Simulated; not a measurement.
**As (honeycomb bilayer): band gap by G0W0 on PBE**

Wanted: the gap of As (honeycomb bilayer) with a many-body correction, and the time that it takes.

Calculated with an electronic-structure code; PBE, then G0W0 on it, plane waves, PAW.

**1. Set-up**

The cell holds 4 atoms: 4 As. Cell: a = 3.610 Å, b = 3.610 Å, c = 39.400 Å, α = 90.0°, β = 90.0°, γ = 120.0°. Regions: layer 1 (As-hc), 2 atoms (2 As); layer 2 (As-hc), 2 atoms (2 As). Vacuum lies along c.

The start is a generated structure, not a measured one. In the band run's own cell and settings the largest force is 0.10 eV/Å. The Coulomb interaction is cut off across the vacuum.

**2. Relaxation**

The structure is relaxed first.

This step: DFT, PBE-D3(BJ), plane waves, PAW; PAW set soft_1.

File input.yaml:

```yaml
crystal:
  lattice:
    - [3.61, 0.0, 0.0]
    - [-1.805, 3.1263517077, 0.0]
    - [0.0, 0.0, 39.4]
  atoms:
    - { symbol: As, position: [0.3333333333, 0.6666666667, 0.4581218274] }
    - { symbol: As, position: [0.6666666667, 0.3333333333, 0.4225888325] }
    - { symbol: As, position: [0.0, 0.0, 0.5774111675] }
    - { symbol: As, position: [0.6666666667, 0.3333333333, 0.5418781726] }
  periodic: [true, true, false]
kpoints:
  mp_grid: { grid: [6, 6, 1] }
hamiltonian:
  xc: pbe
  dispersion: d3bj
  pseudopotentials: { kind: paw, paw: { folder: soft_1 } }
scf:
  occupations: { method: fermi_dirac, width: 0.02 }
relax:
  f_tol: 0.01
  max_steps: 100
  cell: {}
output:
  write_density: true
  write_potential: true
  elf: true
  volumetric_format: npy
```

The run is started by

```console
> dft run input.yaml --threads 4 --pin off --max-ram 17510MiB --backend cpu --events-out ev --progress --plain --runs-dir out
```

Numbers of over 12 decimals in the logs are rounded to 6 here.

The log of the run:

```text
Engine: dft, aarch64-unknown-linux-gnu
Pseudopotentials: kind: paw
Pseudopotential: As, paw, valence charge 15, recommended cutoff 420 eV (normal), soft_1/As.paw
Functional definition: PBE
  parameter kappa = 0.804
  parameter beta = 0.066725
  exchange = pbe_x(kappa = kappa, mu = beta*pi^2/3)
  correlation = pbe_c(beta = beta)
Crystal: 4 atoms, lattice volume = 444.674 Å³
Basis set: ecut = 420 eV, 8567 PW (Γ), exchange–correlation on 50×50×540 points (8 copies of the dense FFT grid, shifted against one another)
Bands: 36, of which v1, the nominal top of the filled ones, is band 30 counted from 1 (29 counted from 0)
Symmetry: 6 space group operations
Space group: P3m1 (ITA 156), of the structure as read, at distance tolerance 7.6e-5 Å
k-points: 7 of 36 (time reversal used)
Non-local potential: As, projectors of the file, l = 0: 2, l = 1: 2, l = 2: 3, l = 3: 1
PAW form: soft (Blöchl's): semilocal exchange-correlation on the pseudo side does not see the compensation charge
PAW one-centre angular grid: As, 590 points (default); XC on 64 Gauss nodes
Initial density: superposition of atomic densities (neutral atoms: chi_scale 0, normalization atom)
Initial wavefunctions: pseudopotential atomic-orbital guess
Functional: x = pbe(κ = 0.804, μ = 0.219515), c = pbe(β = 0.066725)
iter 1 solved again at ethr=9.16e-4 eV; its pass at ethr=3.10e-3 eV (dr2=5.49e-1 eV) is discarded
SCF iter   1: F=—  HF=-19425.654350 eV  |F-HF|=—  |Δ(HF+E_count)|=         —  Δρ=1.25e-2  dr2=5.51e-1  ethr=9.16e-4  ⟨swp⟩=2.0  Hψ=1658  notcnv=0
preconditioner: auto → Resta (q_TF=auto, 1.954 Å⁻¹)  ε∞=1.8  [insulator: Δε(μ)=1.094 eV  Ē_g=8.777 eV  σ=0.020 eV  W_gap=1.00  n_scr=24 (ndim 8)  ℏωp=7.9 eV  f_vac=0.743  D(μ)=0.00/eV (n_scr^D=0)  ε∞_Penn≈1.8  vacuum switching on, ρ_ref=5.6e-3 e/Å³]
SCF iter   2: F=—  HF=-19425.592449 eV  |F-HF|=—  |Δ(HF+E_count)|=   6.19e-2  Δρ=6.56e-3  dr2=1.51e-1  ethr=9.16e-4  ⟨swp⟩=2.9  Hψ=367  notcnv=0
SCF iter   3: F=—  HF=-19425.623083 eV  |F-HF|=—  |Δ(HF+E_count)|=   3.06e-2  Δρ=3.04e-3  dr2=4.04e-1  ethr=2.51e-4  ⟨swp⟩=4.1  Hψ=470  notcnv=0  recentre
SCF iter   4: F=—  HF=-19425.577561 eV  |F-HF|=—  |Δ(HF+E_count)|=   4.55e-2  Δρ=6.36e-4  dr2=3.27e-3  ethr=2.51e-4  ⟨swp⟩=3.4  Hψ=381  notcnv=0
SCF iter   5: F=—  HF=-19425.578065 eV  |F-HF|=—  |Δ(HF+E_count)|=   5.04e-4  Δρ=4.02e-4  dr2=4.17e-3  ethr=5.46e-6  ⟨swp⟩=3.1  Hψ=425  notcnv=0  defer=5
SCF iter   6: F=—  HF=-19425.577861 eV  |F-HF|=—  |Δ(HF+E_count)|=   2.05e-4  Δρ=1.87e-4  dr2=3.17e-4  ethr=5.46e-6  ⟨swp⟩=2.3  Hψ=331  notcnv=0  defer=10
SCF iter   7: F=—  HF=-19425.577922 eV  |F-HF|=—  |Δ(HF+E_count)|=   6.16e-5  Δρ=3.47e-5  dr2=5.08e-6  ethr=5.28e-7  ⟨swp⟩=2.9  Hψ=337  notcnv=0  defer=10
SCF iter   8: F=—  HF=-19425.577942 eV  |F-HF|=—  |Δ(HF+E_count)|=   1.99e-5  Δρ=1.06e-5  dr2=7.74e-7  ethr=8.47e-9  ⟨swp⟩=3.1  Hψ=523  notcnv=0  defer=10
SCF iter   9: F=-19425.577943 eV  HF=-19425.577943 eV  |F-HF|=2.51e-8  |Δ(HF+E_count)|=   7.39e-7  Δρ=2.68e-6  dr2=6.87e-8  ethr=1.67e-10  ⟨swp⟩=11.3  Hψ=2200  notcnv=0
SCF 1 converged in 9 iterations: F = -19425.577943 eV  dr2 = 6.87e-8
  greatest PAW one-centre occupation: 0.999 electrons in one spin orbital (limit 2), on the As atom at site 3 (counted from 0), in its partial waves of l = 2
relax step   1: F+E_penalty+E_count = -19425.57794303 eV  Δ(F+E_penalty+E_count) = +0.000e0 eV  max|allowed force component| = 2.348e-1 eV/Å  Δτ_max = 0.0000 Å  P = -1.105 N/m  Ω = 444.674 Å³  fix = [c, alpha, beta]  reactions: c +0.000 N/m  (9 SCF iters, dr2 threshold 1.00e-7 eV, accepted)
[... from here on, the SCF cycles and remarks between the steps are left out ...]
relax step   2: F+E_penalty+E_count = -19425.61917445 eV  Δ(F+E_penalty+E_count) = -4.123e-2 eV  max|allowed force component| = 9.112e-2 eV/Å  Δτ_max = 0.1955 Å  P = +0.222 N/m  Ω = 440.784 Å³  energy of the carried Pulay correction = +1.313e-4 eV  fix = [c, alpha, beta]  reactions: c +0.000 N/m  (8 SCF iters, dr2 threshold 4.00e-7 eV, accepted)
relax step   3: F+E_penalty+E_count = -19425.62226710 eV  Δ(F+E_penalty+E_count) = -3.093e-3 eV  max|allowed force component| = 1.540e-1 eV/Å  Δτ_max = 0.1908 Å  P = +0.790 N/m  Ω = 441.407 Å³  energy of the carried Pulay correction = +1.102e-4 eV  fix = [c, alpha, beta]  reactions: c +0.000 N/m  (8 SCF iters, dr2 threshold 4.00e-7 eV, accepted)
relax step   4: F+E_penalty+E_count = -19425.62196866 eV  Δ(F+E_penalty+E_count) = +2.984e-4 eV  max|allowed force component| = 1.540e-1 eV/Å  Δτ_max = 0.0371 Å  P = -0.279 N/m  Ω = 451.770 Å³  energy of the carried Pulay correction = -2.366e-4 eV  fix = [c, alpha, beta]  reactions: c -0.000 N/m  (7 SCF iters, dr2 threshold 4.00e-7 eV, accepted)
relax step   5: F+E_penalty+E_count = -19425.62914425 eV  Δ(F+E_penalty+E_count) = -7.176e-3 eV  max|allowed force component| = 2.042e-2 eV/Å  Δτ_max = 0.1213 Å  P = -0.138 N/m  Ω = 445.715 Å³  energy of the carried Pulay correction = -3.498e-5 eV  fix = [c, alpha, beta]  reactions: c -0.000 N/m  (8 SCF iters, dr2 threshold 4.00e-7 eV, accepted)
relax step   6: F+E_penalty+E_count = -19425.63003046 eV  Δ(F+E_penalty+E_count) = -8.862e-4 eV  max|allowed force component| = 2.158e-3 eV/Å  Δτ_max = 0.0263 Å  P = +0.143 N/m  Ω = 444.498 Å³  energy of the carried Pulay correction = +5.885e-6 eV  fix = [c, alpha, beta]  reactions: c +0.000 N/m  (8 SCF iters, dr2 threshold 2.61e-8 eV, accepted)
relax step   7: F+E_penalty+E_count = -19425.63016679 eV  Δ(F+E_penalty+E_count) = -1.363e-4 eV  max|allowed force component| = 1.819e-3 eV/Å  Δτ_max = 0.0074 Å  P = +0.012 N/m  Ω = 445.665 Å³  energy of the carried Pulay correction = -3.329e-5 eV  fix = [c, alpha, beta]  reactions: c +0.000 N/m  (7 SCF iters, dr2 threshold 1.98e-8 eV, accepted)
relax step   8: F+E_penalty+E_count = -19425.63019789 eV  Δ(F+E_penalty+E_count) = -3.110e-5 eV  max|allowed force component| = 1.826e-3 eV/Å  Δτ_max = 0.0000 Å  P = +0.013 N/m  Ω = 445.665 Å³  fix = [c, alpha, beta]  reactions: c +0.000 N/m  stress off target by 1.34e-2 N/m on what of the cell is left free  SCF on the basis re-selected at this cell (its energy is not comparable with the rows above)  (7 SCF iters)
basis re-selected at this cell: Δ(F+E_penalty+E_count) = -3.110e-5 eV, ΔP = +0.001 N/m vs the last step (what re-selecting the basis moved, of the pressure what is left beyond the Pulay correction that the steps carried, after the strain that the cell walked since its last selection, with what the two solves' SCF thresholds leave and, on support functions, any second-order correction that the steps lacked; it is no m [...]
WARN: The input density's exchange-correlation potential varies sharply where the density is thin. Do not read a vacuum level from v_tot or v_xc, or from such a field of the output density. On a cell that repeats whose density bears no net charge and no dipole along the vacuum's axis use v_es (v_loc + v_h of the components); under efield.dipole_correction with no amplitude use v_es + v_field, which holds any external [...]
SCF converged after 7 iterations
Free energy (F): -19425.630198 eV
Harris-Foulkes:  -19425.630198 eV  (|F-HF|=1.02e-8)
Internal energy: -19425.630198 eV  (E = F + TS)
E sigma→0 (E₀):  -19425.630198 eV
Entropy (-TS):   -0.000000 eV (-0.000 meV/atom)
Fermi energy:    -4.424859 eV
--- Per-component energies (eV) ---
  E_band       = -1830.621402
  E_kinetic    = 385.801536
  E_local      = -219354.147135  (includes V_loc(G=0)·N_el)
  E_nonlocal   = -1571.864590
  E_hartree    = 109725.541662
  E_xc         = -279.926653
  E_vxc        = -292.471906  (∫ρ·V_xc dr)
  E_paw        = -8053.483248  (= ΣΔE_a)
  E_vpaw       = -449.022960  (= ΣTr[D̂ρ^β])
  E_aug_tail   = -0.000027  (compensation charges beyond the density's cutoff)
  E_ewald      = 99723.609782
  E_disp       = -1.161525  (pairwise vdW)
  E_smearing   = -0.000000  (= −TS)
  E_closure    = -0.000000  (closes the sum)
  Σ components = -19425.630198   (vs F -19425.630198, Δ=0.00e0)
--- Forces (eV/Å), atoms counted from 1 ---
  atom   1  As     0.00000000    -0.00000000     0.00105903
  atom   2  As     0.00000000     0.00000000     0.00061996
  atom   3  As    -0.00000000     0.00000000     0.00014694
  atom   4  As     0.00000000    -0.00000000    -0.00182598
  max |Σ_I F_I| component: 4.57e-8 eV/Å
--- 2D stress c σ (N/m, compression-positive) ---
        0.013398      -0.000000       0.000000
       -0.000000       0.013398      -0.000000
        0.000000      -0.000000       0.000000
  P = ½ c Tr σ = 0.0134 N/m
--- Band table (eV; the first three rows and the last of 7) ---
  k-point 0: bands = [... 26 lower, -5.5658, -5.3576, -5.3576, -4.7913, -3.5975, -2.4815, -2.1148, -2.1148, ... 2 higher]
  k-point 1: bands = [... 26 lower, -6.3016, -6.2579, -5.9786, -4.7344, -3.1809, -2.8472, -1.5879, -1.2456, ... 2 higher]
  k-point 2: bands = [... 26 lower, -7.1475, -6.8304, -6.4707, -5.9410, -4.1156, -3.0225, -1.6310, -1.4101, ... 2 higher]
  k-point 6: bands = [... 26 lower, -8.1281, -7.5697, -7.3507, -6.7662, -3.6003, -3.2235, -1.4323, -0.5178, ... 2 higher]
  the weakly bound empty levels are not read free of the cell's end (no_gap_told)
--- Relaxed structure (7 steps of the walk, 7 accepted, 1 SCFs on fresh bases) ---
  F+E_penalty+E_count = -19425.63019789 eV   max|allowed force component| = 1.826e-3 eV/Å   (the final SCF, on the basis selected at the relaxed cell)
  cell:  # Å, volume = 445.6648 Å³
    - [3.614022, 0, 0]
    - [-1.807011, 3.129835, 0]
    - [0, 0, 39.4]
  atoms:
    - { symbol: As, position: [0.333333, 0.666667, 0.465943] }
    - { symbol: As, position: [0.666667, 0.333333, 0.430877] }
    - { symbol: As, position: [-2.3129646347434483e-17, -1.8503717076008884e-17, 0.569058] }
    - { symbol: As, position: [0.666667, 0.333333, 0.534121] }
```

The job ended after 21 s (4 threads of Arm Neoverse V1, shared host; peak memory 0.72 GiB; 81 s of CPU time).

The steps of the relaxation:

```csv
step,energy less that of the first step (eV),largest force component (eV/Å),volume (Å³)
1,0.0000,0.2348,444.67
2,-0.0412,0.0911,440.78
3,-0.0443,0.1540,441.41
4,-0.0440,0.1540,451.77
5,-0.0512,0.0204,445.72
6,-0.0521,0.0022,444.50
7,-0.0522,0.0018,445.66
8*,-0.0523,0.0018,445.66
```

Relaxation steps marked * repeat the geometry before them on a plane-wave basis chosen anew for their cell, so energy and pressure can jump there.

Forces are held to the 6 operations that the run works with; a distortion that breaks them can't arise in this run.

```csv
cell as run,before,after,change
a (Å),3.610,3.614,+0.1 %
b (Å),3.610,3.614,+0.1 %
```

The atoms that moved most (Å, along periodic axes as changes of fractional coordinates times the final cell, across vacuum about the mean position):

```csv
atom,dx,dy,dz,length
As3,0.000,0.000,-0.329,0.329
As2,0.000,0.000,0.327,0.327
As1,0.000,0.000,0.308,0.308
As4,0.000,0.000,-0.306,0.306
```

The relaxed structure:

```cif
data_structure
_symmetry_space_group_name_H-M 'P 1'
_symmetry_Int_Tables_number 1
_cell_length_a 3.6140
_cell_length_b 3.6140
_cell_length_c 39.4000
_cell_angle_alpha 90.000
_cell_angle_beta 90.000
_cell_angle_gamma 120.000
_cell_volume 445.66
loop_
_atom_site_label
_atom_site_type_symbol
_atom_site_fract_x
_atom_site_fract_y
_atom_site_fract_z
_atom_site_occupancy
As1 As 0.33333 0.66667 0.46594 1
As2 As 0.66667 0.33333 0.43088 1
As3 As 0.00000 0.00000 0.56906 1
As4 As 0.66667 0.33333 0.53412 1
```

The program's warnings for this run: xc potential rough in thin density.

**3. Bands along the symmetry lines**

Levels along a band path and on the mesh show where this functional puts the band edges.

This step: DFT, PBE, plane waves, PAW; PAW set soft_1.

The cell differs from the one that the last finished run ended in (c 39.400 → 34.100 Å).

File input.yaml:

```yaml
crystal:
  lattice:
    - [3.614021696, 0.0, 0.0]
    - [-1.807010848, 3.1298345985, 0.0]
    - [0.0, 0.0, 34.1]
  atoms:
    - { symbol: As, position: [0.3333333333, 0.6666666667, 0.4606872782] }
    - { symbol: As, position: [0.6666666667, 0.3333333333, 0.4201710997] }
    - { symbol: As, position: [0.0, 0.0, 0.5798289003] }
    - { symbol: As, position: [0.6666666667, 0.3333333333, 0.5394617589] }
  periodic: [true, true, false]
kpoints:
  mp_grid: { grid: [6, 6, 1] }
  band_path:
    path:
      - [0, 0, 0]
      - [0.5, 0, 0]
      - [0.3333333333333, 0.3333333333333, 0]
      - [0, 0, 0]
    npoints: 10
hamiltonian:
  xc: pbe
  pseudopotentials: { kind: paw, paw: { folder: soft_1 } }
scf:
  occupations: { method: fermi_dirac, width: 0.02 }
  n_extra_bands: 5
output:
  eigenvalues: true
  forces: true
  stress: true
  write_density: true
  write_potential: true
  elf: true
  volumetric_format: npy
```

The log of the run:

```text
[...]
Crystal: 4 atoms, lattice volume = 385.715 Å³
Basis set: ecut = 420 eV, 7433 PW (Γ), exchange–correlation on 50×50×480 points (8 copies of the dense FFT grid, shifted against one another)
Bands: 35, of which v1, the nominal top of the filled ones, is band 30 counted from 1 (29 counted from 0)
Symmetry: 6 space group operations
[...]
k-points: 7 of 36 (time reversal used)
[...]
SCF iter   9: F=-19424.468676 eV  HF=-19424.468676 eV  |F-HF|=2.30e-9  |Δ(HF+E_count)|=   7.06e-7  Δρ=2.98e-6  dr2=4.90e-8  ethr=1.67e-10  ⟨swp⟩=19.3  Hψ=2624  notcnv=0
SCF 1 converged in 9 iterations: F = -19424.468676 eV  dr2 = 4.90e-8
  Residual-converged pass: ⟨swp⟩=1.1  Hψ=274  notcnv=0  max |occ|·‖R‖ = 6.8e-9 eV (tolerance 1.0e-8 eV)  dr2=4.90e-8  dr2_onsite=3.27e-8  max |Δocc| = 1.5e-19
[...]
NSCF: frozen V_eff on 31 k-points
SCF converged after 9 iterations
Free energy (F): -19424.468676 eV
[...]
Internal energy: -19424.468676 eV  (E = F + TS)
E sigma→0 (E₀):  -19424.468676 eV
Entropy (-TS):   -0.000000 eV (-0.000 meV/atom)
Fermi energy:    -4.424928 eV
[...]
--- Forces (eV/Å), atoms counted from 1 ---
  atom   1  As     0.00000000    -0.00000000    -0.07720165
  atom   2  As     0.00000000     0.00000000    -0.09646551
  atom   3  As    -0.00000000     0.00000000     0.10065727
  atom   4  As    -0.00000000    -0.00000000     0.07300296
  max |Σ_I F_I| component: 6.93e-6 eV/Å
--- 2D stress c σ (N/m, compression-positive) ---
        1.697282      -0.000000       0.000000
       -0.000000       1.697282       0.000000
        0.000000       0.000000       0.000000
  P = ½ c Tr σ = 1.6973 N/m
--- Band table (eV; the first three rows and the last of 7) ---
  k-point 0: bands = [... 26 lower, -5.5659, -5.3576, -5.3576, -4.7913, -3.5975, -2.4815, -2.1148, -2.1148, ... 1 higher]
  k-point 1: bands = [... 26 lower, -6.3016, -6.2580, -5.9787, -4.7344, -3.1810, -2.8472, -1.5880 (-1.5880°), -1.2457, ... 1 higher]
  k-point 2: bands = [... 26 lower, -7.1475, -6.8304, -6.4708, -5.9411, -4.1156, -3.0225, -1.6310, -1.4101, ... 1 higher]
  k-point 6: bands = [... 26 lower, -8.1281, -7.5698, -7.3507, -6.7663, -3.6004, -3.2235, -1.4324, -0.5179, ... 1 higher]
  ° read free of the cell's end (the report's vacuum.weakly_bound_levels)
```

It took 7.6 s on 4 threads; peak memory 0.78 GiB; 29 s of CPU time.

This step gave:

```yaml
filled_bands: 30
gap: 0.3905 eV
valence_top_at: k = (0.067, 0.067, 0.000)
conduction_bottom_at: k = (0.350, 0.000, 0.000)
least_direct_gap: 1.194 eV
cell_height: 34.1 Å
thickness_between_outer_atoms: 5.444 Å
ionisation_potential_top_face: 4.587 eV
electron_affinity_top_face: 4.197 eV
```

Over mesh and path the gap is 0.391 eV, from k = (0.067, 0.067, 0.000) to k = (0.350, 0.000, 0.000). The least direct gap found is 1.194 eV, at k = Γ.

Electronic bands along the path, in eV, zero at the top of the highest nominally filled band:

```csv
point,band 27,band 28,band 29,band 30,band 31,band 32,band 33,band 34
Γ,-1.06,-0.85,-0.85,-0.28,0.91,2.03,2.40,2.40
halfway,-2.24,-1.94,-1.68,-0.87,0.72,1.55,3.10,3.30
M,-2.97,-2.65,-2.64,-2.11,0.79,1.05,2.46,2.96
halfway,-3.81,-3.26,-2.49,-2.11,1.42,1.76,2.45,3.08
K,-3.62,-3.06,-2.84,-2.26,0.91,1.29,3.08,3.99
halfway,-3.30,-3.08,-1.56,-0.87,1.73,2.13,2.65,2.96
Γ,-1.06,-0.85,-0.85,-0.28,0.91,2.03,2.40,2.40
```

Valence density in the ca plane at fractional y = 0.333, with atoms of As within 0.2 Å of it. It is the smooth field of the valence electrons, not physical close to the nuclei.

Ten steps, logarithmic in the rise over the least value, from '0' (0 e/Å³) to '9' (26 e/Å³), each cell a mean:
```
00000000000001122211100011222111000000000000
00000000000012466321000123664210000000000000
00000000000012699521000125996210000000000000
00000000000012598521000125885210000000000000
00000000000001244211000012442110000000000000
00000000000000111111100001111111000000000000
00000000000000001111110000011111100000000000
00000000000000001111110000001111100000000000
00000000000000011111110000111111100000000000
```
Columns run along c (16.0 Å, from fractional 0.26 to 0.73 of the cell), rows up along a (3.6 Å). Atoms in or near the plane, at fractional coordinates: As at (0.42, 0.67), As at (0.54, 0.67).

ELF in the ca plane at fractional y = 0.333, with atoms of As within 0.2 Å of it. It is the smooth field of the valence electrons, not physical close to the nuclei.

Values, 5 rows by 16 columns, each cell a mean:
```
0.00 0.00 0.02 0.27 0.74 0.62 0.55 0.28 0.36 0.61 0.56 0.34 0.13 0.02 0.00 0.00
0.00 0.00 0.04 0.46 0.86 0.36 0.36 0.16 0.54 0.37 0.35 0.17 0.02 0.00 0.00 0.00
0.00 0.00 0.02 0.29 0.76 0.60 0.54 0.27 0.38 0.60 0.54 0.31 0.10 0.01 0.00 0.00
0.00 0.00 0.00 0.03 0.20 0.35 0.51 0.54 0.20 0.31 0.51 0.59 0.47 0.09 0.01 0.00
0.00 0.00 0.00 0.02 0.16 0.31 0.49 0.56 0.20 0.28 0.49 0.59 0.49 0.10 0.01 0.00
```
Columns run along c (16.0 Å, from fractional 0.26 to 0.73 of the cell), rows up along a (3.6 Å). Atoms in or near the plane, at fractional coordinates: As at (0.42, 0.67), As at (0.54, 0.67).

(Part 1 of 2 ends here.)

[Paths, hosts, dates, memory and timing lines, banners, echoed tables and standing remarks are left out of the program output.]

[Logs are printed without paths, hosts, clocks, repeated set-up lines and the standing remarks that a program may print on its own settings, such as how far it seeks lower states.]

[Runs of the session that timed out or met a known fault of the program may be left out.]

[Cells called generated may have been cut or substituted from an entry of the Crystallography Open Database or the Materials Project.]

[Hosts, paths, dates, database ids (printed as entryN), source tags and the programs' standing remarks are cut or masked in the printed files.]
